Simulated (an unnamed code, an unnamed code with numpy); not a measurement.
## GaSb: Seebeck coefficient, 300 K against p-type doping, fitted and tested on a withheld row

System: GaSb, 1 Sb and 1 Ga in the cell, space group F-43m. Cell as run: a = 4.337, b = 4.337, c = 4.337 Å, angles 60.0, 60.0, 60.0°, 2 atoms. From the study “GaSb: band edges, effective masses and transport”.

Method: DFT r2SCAN, scalar-relativistic, plane waves, PAW; PAW set soft_1 (unnamed code). Settings shared by all rows: cutoff 500 eV. The valence top is 3-fold degenerate, so holes have several branches whose masses depend on direction. Spin–orbit coupling, left out here, would split a branch off, which lowers the hole density of states and the p-type Seebeck coefficient. At 300 K and 1e18 cm⁻³ the holes give a Lorenz number of 2.30e-8 V²/K², against 1.86e-8 for one parabolic band: non-parabolic or further bands raise it, and so does an edge that the interpolation resolves poorly, so the value is rough. Semilocal functionals usually give gaps that are too small, and light masses that are too light along with them. Spin–orbit coupling is left out, which can shift and split bands of the heavier elements.

Boltzmann transport in rigid bands with a constant relaxation time, without phonon drag. Mean of the diagonal.

Computed values, one withheld:

| p-type doping (cm⁻³) | Seebeck coefficient, 300 K (μV/K) |
| --- | --- |
| 1.000e17 | 691.6 |
| 1.000e18 | 494.2 |
| 3.000e18 | ? |
| 1.000e19 | 300.8 |
| 3.000e19 | 217.6 |
| 1.000e20 | 137.2 |
| 3.000e20 | 66.1 |
| 1.000e21 | 27.1 |

**Question.** Fit the rows given and predict the Seebeck coefficient, 300 K at p-type doping = 3.000e18 cm⁻³.

**Law.** For a non-degenerate semiconductor the Seebeck coefficient moves by (k/e) ln 10 = 198 μV/K for each decade of carriers, a straight line in log10 n. Only rows with |S| over 200 μV/K (a picked bound, near the onset of degeneracy) and past any maximum of |S| are used. In symbols, S = c0 + c1 log10 n, with Seebeck coefficient, 300 K in μV/K.

**Fit.** Least squares on 4 rows: the means are 18.3693 for log10 n and 426.05 for the value; the sums about the means are Sxx = 3.63615 and Sxy = -698.681. So c1 = Sxy/Sxx = -192.149 and c0 = 426.05 − c1 × 18.3693 = 3955.68.

| p-type doping (cm⁻³) | log10 n | computed | fit | computed − fit |
| --- | --- | --- | --- | --- |
| 1.000e17 | 17 | 691.6 | 689.15 | 2.45 |
| 1.000e18 | 18 | 494.2 | 497.00 | -2.80 |
| 1.000e19 | 19 | 300.8 | 304.85 | -4.05 |
| 3.000e19 | 19.477 | 217.6 | 213.19 | 4.41 |

The slope is -192 μV/K a decade, 97 % of the non-degenerate 198.

**Prediction.** At p-type doping = 3.000e18 cm⁻³, log10 n = 18.477, so the law predicts 405.34 μV/K. The computed value is 400.6 μV/K, 4.74 below the prediction (1.2 % of it). The row lies between fitted rows, so this is an interpolation. The miss is 1.3 times the rms residual of the fit, 3.52.

Measured cost of this study's runs, whether or not they are used above (unnamed code, r2SCAN, GaSb, 2 atoms, cutoff 500 eV), all on 4 threads of AMD EPYC (Zen 3), shared host:

| run | k-mesh | dense mesh | runs | wall time |
| --- | --- | --- | --- | --- |
| SCF | 6×6×6 | – | 1 | 3.3 s |
| cell relaxation | 8×8×8 | – | 2 | 9.8 to 16 s each |
| SCF, dense-mesh levels and bands, from a saved state | 8×8×8 | 16×16×16 | 1 | 16 s |
| SCF and states at listed k-points, from a saved state | 8×8×8 | – | 3 | 5.5 to 18 s each |

Each time is that of one step. Some steps read the files of earlier runs, which need not all be listed here.

[Hosts, paths, dates, database ids (printed as entryN), source tags and the programs' standing remarks are cut or masked in the printed files.]
